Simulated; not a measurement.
The electronic bands computed for 2H-WS2 monolayer.

Method: plane-wave DFT, LDA, built-in PAW. Settings: cutoff 420 eV, 18×18×1 k-mesh, smearing width 0.02585 eV, 1 layers, stack 2H-WS2 monolayer. The program's warnings: xc potential rough in thin density. Semilocal functionals give gaps that are too small, and excitons are not included. The field series itself is without spin-orbit coupling.

The electronic bands at the labelled points (eV, zero at the Fermi level of the run, which the smearing sets inside the gap):

```
  point  band 10  band 11  band 12  band 13  band 14  band 15  band 16  band 17
      Γ    -3.19    -2.54    -2.54    -1.14     2.07     2.07     2.26     2.26
halfway    -3.68    -2.92    -2.61    -1.91     1.33     1.71     2.30     3.34
      M    -4.45    -3.14    -2.11    -1.91     2.08     2.49     3.11     3.96
halfway    -4.49    -3.75    -3.13    -1.41     1.74     2.80     2.88     3.98
      K    -4.85    -4.29    -3.36    -0.99     1.00     2.31     3.25     4.90
halfway    -4.53    -3.23    -2.27    -1.88     1.04     1.95     2.09     3.80
      Γ    -3.19    -2.54    -2.54    -1.14     2.07     2.07     2.26     2.26
```

Describe the result.

The path shows a direct gap of 1.99 eV (valence top at K, conduction bottom at K). The 26 valence electrons fill 13 bands exactly, which allows a gap.

Wall times in the study that this comes from, which may hold more runs than are used here (WS2, 3 atoms, cutoff 420 eV), all on 2 threads of Intel Xeon Platinum 8488C (Sapphire Rapids), shared host:

| run | level | k-mesh | runs | wall time |
| --- | --- | --- | --- | --- |
| cell relaxation | LDA | 12×12×1 | 1 | 34 s |
| SCF, bands and DOS | LDA | 18×18×1 | 2 | 33 to 34 s each |
| SCF and bands | LDA | 18×18×1 | 3 | 14 s each |
| relaxation of atoms | LDA | 12×12×1 | 2 | 10 to 11 s each |
| SCF and bands | PBE, spin-orbit | 12×12×1 | 2 | 38 to 46 s each |
| SCF and bands (altered settings) | LDA | 18×18×1 | 1 | 12 s |
| SCF and bands (altered settings) | LDA | 1×1×1 | 1 | 3.4 s |

[Logs are printed without paths, hosts, clocks, repeated set-up lines and the standing remarks that a program may print on its own settings, such as how far it seeks lower states.]

[Hosts, paths, dates, database ids (printed as entryN), source tags and the programs' standing remarks are cut or masked in the printed files.]

[Maps of the electrostatic potential energy from the program leave out the sawtooth potential of an applied field or a dipole correction, so their vacuum need not be flat; planar profiles and work functions include it.]
